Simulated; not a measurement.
## From PBEsol to G0W0: BeS (honeycomb bilayer)

Aim: the quasiparticle gap of BeS (honeycomb bilayer), starting from PBEsol.

Program: an electronic-structure code. Level of theory: PBEsol, then G0W0 on it, plane waves, PAW. Results are calculated unless marked as measured.

This is a report of a sequence of runs, with most program output left out.

**1. The structure**

The cell holds 4 atoms: 2 Be and 2 S. Cell: a = 3.425 Å, b = 3.425 Å, c = 31.100 Å, α = 90.0°, β = 90.0°, γ = 120.0°. Regions: layer 1 (BeS-hc), 2 atoms (1 Be and 1 S); layer 2 (BeS-hc), 2 atoms (1 Be and 1 S). Vacuum lies along c.

The structure was relaxed with PBEsol-D3(BJ). The runs that relaxed it are not among those shown. The default PAW set here is soft_2. Its files were made with PBE. The Coulomb interaction is cut off across the vacuum.

**2. Bands along the symmetry lines**

The cheap functional maps the bands first; the places of the edges decide which points the dearer methods must see.

This step: DFT, PBEsol, plane waves, PAW.

Contents of input.yaml:

```yaml
crystal:
  lattice:
    - [3.4248334337, 0.0, 0.0]
    - [-1.7124167168, 2.9659927573, 0.0]
    - [0.0, 0.0, 31.1]
  atoms:
    - { symbol: Be, position: [0.3333333333, 0.6666666667, 0.436898419] }
    - { symbol: S, position: [0.6666666667, 0.3333333333, 0.4366749205] }
    - { symbol: Be, position: [0.3333333333, 0.6666666667, 0.563101581] }
    - { symbol: S, position: [0.6666666667, 0.3333333333, 0.5633250795] }
  periodic: [true, true, false]
kpoints:
  mp_grid: { grid: [6, 6, 1] }
  band_path:
    path:
      - [0, 0, 0]
      - [0.5, 0, 0]
      - [0.3333333333333, 0.3333333333333, 0]
      - [0, 0, 0]
    npoints: 10
hamiltonian:
  xc: pbesol
scf:
  occupations: { method: fermi_dirac, width: 0.02 }
  n_extra_bands: 5
output:
  eigenvalues: true
  write_density: true
  write_potential: true
  elf: true
  volumetric_format: npy
```

Started as:

```
$ dft run input.yaml --threads 4 --pin off --max-ram 17510MiB --backend cpu --events-out ev --progress --plain --runs-dir out
```

It took 3 s on 4 threads of Arm Neoverse V1, shared host; peak memory 0.46 GiB.

Numbers from this step:

* filled bands: 8
* gap: 3.510 eV
* valence top at: K
* conduction bottom at: M
* least direct gap: 3.687 eV
* cell height: 31.1 Å
* thickness between outer atoms: 3.939 Å
* ionisation potential (top face): 6.206 eV
* electron affinity (top face): 2.697 eV

The gap is indirect, with the least direct gap 0.18 eV higher.

Electronic bands along the path, in eV, zero at the top of the highest nominally filled band; v1 is the highest filled band, c1 the lowest empty one:

```csv
point,v4,v3,v2,v1,c1,c2,c3,c4
Γ,-0.83,-0.83,-0.79,-0.79,4.57,5.50,6.22,6.22
halfway,-2.12,-1.68,-1.63,-1.32,5.17,5.57,5.89,6.34
M,-2.29,-2.24,-0.93,-0.29,3.51,4.68,4.99,5.31
halfway,-3.09,-3.00,-0.78,-0.16,3.62,4.77,6.45,6.77
K,-4.09,-3.95,-0.59,0.00,3.69,4.79,7.01,8.39
halfway,-2.21,-2.14,-1.89,-1.11,5.45,6.16,6.20,6.61
Γ,-0.83,-0.83,-0.79,-0.79,4.57,5.50,6.22,6.22
```

ELF in the ca plane at fractional y = 0.333, with atoms of S within 0.2 Å of it. It is the smooth field of the valence electrons, not physical close to the nuclei.

Ten even steps from '0' (0.00) to '9' (0.86), each cell a mean:
```
00000000000000001368999997301589999975210000
00000000000000013589986898401799769997420000
00000000000000014689930599502798206997521000
00000000000000013689952799501799427997521000
00000000000000002579999998301699999986310000
00000000000000000247899985200378999863100000
00000000000000000012455532000124554320000000
00000000000000000001233221000012332210000000
00000000000000000124678763100256887532000000
```
Columns run along c (16.0 Å, from fractional 0.18 to 0.69 of the cell), rows up along a (3.4 Å). Atoms in or near the plane, at fractional coordinates: S at (0.44, 0.67), S at (0.56, 0.67).

Electrostatic potential energy in the ca plane at fractional y = 0.333, with atoms of S within 0.2 Å of it. With pseudopotentials it is smooth inside the atoms' cores, unlike the true potential.

Ten even steps from '0' (-41 eV) to '9' (0 eV), each cell a mean:
```
99999999999999999999865689999997557899999999
99999999999999999998400169999984002699999999
99999999999999999997202048999971010599999999
99999999999999999998300048999972000599999999
99999999999999999999621479999986214899999999
99999999999999999999877899999998778999999999
99999999999999999999988899999999888999999999
99999999999999999999988899999998888999999999
99999999999999999999988899999998888999999999
```
Columns run along c (16.0 Å, from fractional 0.18 to 0.69 of the cell; values clipped at the 3rd and 97th percentile), rows up along a (3.4 Å). Atoms in or near the plane, at fractional coordinates: S at (0.44, 0.67), S at (0.56, 0.67).

**3. G0W0 on the 6×6×1 mesh**

Now the one-shot GW correction: screening in the RPA, then the self-energy of the levels asked for.

This step: G0W0 on PBEsol, plane waves, PAW.

input.yaml, the sections that differ from step 2:

```yaml
kpoints:
  mp_grid: { grid: [6, 6, 1] }
scf:
  occupations: { method: fixed }
  convergence: { dr2_threshold: 1.0e-10 }
gw:
  n_empty_bands: 465
  ecut_chi: 75.0
  qp_bands: [v2, c2]
  qp_kpoints: band_edges
  screening: { model: contour_deformation }
# crystal, hamiltonian: as in step 2
# output: removed
```

It took 3.8 min on 4 threads; peak memory 4.4 GiB; 15 min of CPU time.

This step gave:

| Property | Result |
| --- | --- |
| bands summed | 473 |
| plane waves in the screening matrix | 505 |
| q-points in the mesh | 36 |
| G0W0 gap on the mesh | 5.672 eV |
| k of the valence top | 0.3333, 0.3333, 0 |
| k of the conduction bottom | 0, -0.5, 0 |
| starting gap on the mesh | 3.510 eV |
| Z at the valence top | 0.7762 |
| Z at the conduction bottom | 0.8159 |
| least direct G0W0 gap on the computed points | 5.888 eV |

The gap on the mesh goes from 3.51 eV to 5.67 eV, a correction of +2.16 eV. Between the two edge states, bare exchange in place of the xc potential would open the gap by 7.23 eV, and correlation takes back 5.06 eV.

Limits: finite bands, cutoff and mesh; coarse mesh for a sheet. v1 is the top filled band, c1 the lowest empty one. Levels before and after the correction, in eV, zero at the valence-band top of each column:

```csv
,conduction bottom,valence top
Kohn-Sham,3.51,0.00
G0W0,5.67,0.00
```

```csv
,level,occupation,energy (eV)
Kohn-Sham,(0 -0.5 0) v2,2,-0.928
Kohn-Sham,(0 -0.5 0) v1,2,-0.290
Kohn-Sham,(0 -0.5 0) c1,0,3.510
Kohn-Sham,(0 -0.5 0) c2,0,4.680
Kohn-Sham,(0.333 0.333 0) v2,2,-0.585
Kohn-Sham,(0.333 0.333 0) v1,2,0.000
Kohn-Sham,(0.333 0.333 0) c1,0,3.686
Kohn-Sham,(0.333 0.333 0) c2,0,4.787
G0W0,(0 -0.5 0) v2,2,-1.038
G0W0,(0 -0.5 0) v1,2,-0.320
G0W0,(0 -0.5 0) c1,0,5.672
G0W0,(0 -0.5 0) c2,0,6.985
G0W0,(0.333 0.333 0) v2,2,-0.665
G0W0,(0.333 0.333 0) v1,2,0.000
G0W0,(0.333 0.333 0) c1,0,5.888
G0W0,(0.333 0.333 0) c2,0,7.109
```

How the two edges are built up, in eV (the quasiparticle level is the starting level plus Σx plus Σc less Vxc):

```csv
run,edge,start,Σx,Σc,Vxc,Z,QP
G0W0,valence top,-6.21,-17.66,1.84,-14.59,0.78,-7.44
G0W0,conduction bottom,-2.70,-4.11,-3.22,-8.26,0.82,-1.77
```

**4. What spin-orbit coupling does to the gap**

The many-body steps leave out spin-orbit coupling, so its effect is taken from a two-component run, with twice the bands.

This step: DFT, PBEsol with spin-orbit coupling, plane waves, PAW.

input.yaml, the sections that differ from step 3:

```yaml
kpoints:
  mp_grid: { grid: [6, 6, 1] }
  band_path:
    path: [[0.0, 0.0, 0.0], [0.5, 0.0, 0.0], [0.3333333333, 0.3333333333, 0.0]]
    npoints: 1
scf:
  occupations: { method: fixed }
  n_extra_bands: 10
magnetization:
  noncollinear: true
  spin_orbit: true
output:
  eigenvalues: true
  write_density: true
  write_potential: true
  elf: true
  volumetric_format: npy
# crystal, hamiltonian: as in step 3
# gw: removed
```

It took 11 s on 4 threads; peak memory 1 GiB; 40 s of CPU time.

Numbers from this step:

* gap: 3.510 eV
* valence top at: K
* conduction bottom at: M
* least direct gap: 3.686 eV
* cell height: 31.1 Å
* thickness between outer atoms: 3.939 Å
* ionisation potential (top face): 6.206 eV
* electron affinity (top face): 2.697 eV

The gap is that of PBEsol.

With spin-orbit coupling the PBEsol gap goes from 3.510 eV to 3.510 eV, a change of −0.0002 eV, read at the same corners and edge points and on the mesh. Added to the G0W0 gap, 5.672 eV, it gives 5.672 eV.

**5. What came out**

* PBEsol gap: 3.51 eV, indirect
* G0W0 gap on the mesh: 5.67 eV, from k = (0.333, 0.333, 0.000) to k = (0.000, -0.500, 0.000)
* with the spin-orbit change: 5.67 eV
* GW settings: 6×6×1 mesh, 465 empty bands, screening to 75 eV
* known limits: not at the basis limit; coarse mesh for a sheet

In words: G0W0 changes the gap by +2.16 eV, from 3.51 eV to 5.67 eV on the mesh: the valence edge shifts by −1.23 eV and the conduction edge by +0.93 eV on the run's own scale; in a sheet such absolute shifts are far from their band limit. Z is 0.78 and 0.82 at the edges, as usual for well-defined quasiparticles. The GW step took 3.8 min, about 75 times the 3 s of the PBEsol step. The run is at finite bands, cutoff and mesh; with a second rung (196 bands and 41 eV gave 5.55 eV, 473 bands and 75 eV 5.67 eV), a line in one over the bands estimates the limit at 5.76 eV on this mesh. The mesh in the plane is coarse for a sheet; gap and any exciton binding can still move on denser ones.

[Paths, hosts, dates, memory and timing lines, banners, echoed tables and standing remarks are left out of the program output.]

[Logs are printed without paths, hosts, clocks, repeated set-up lines and the standing remarks that a program may print on its own settings, such as how far it seeks lower states.]

[Runs of the session that timed out or met a known fault of the program may be left out.]

[Cells called generated may have been cut or substituted from an entry of the Crystallography Open Database or the Materials Project.]

[Hosts, paths, dates, database ids (printed as entryN), source tags and the programs' standing remarks are cut or masked in the printed files.]
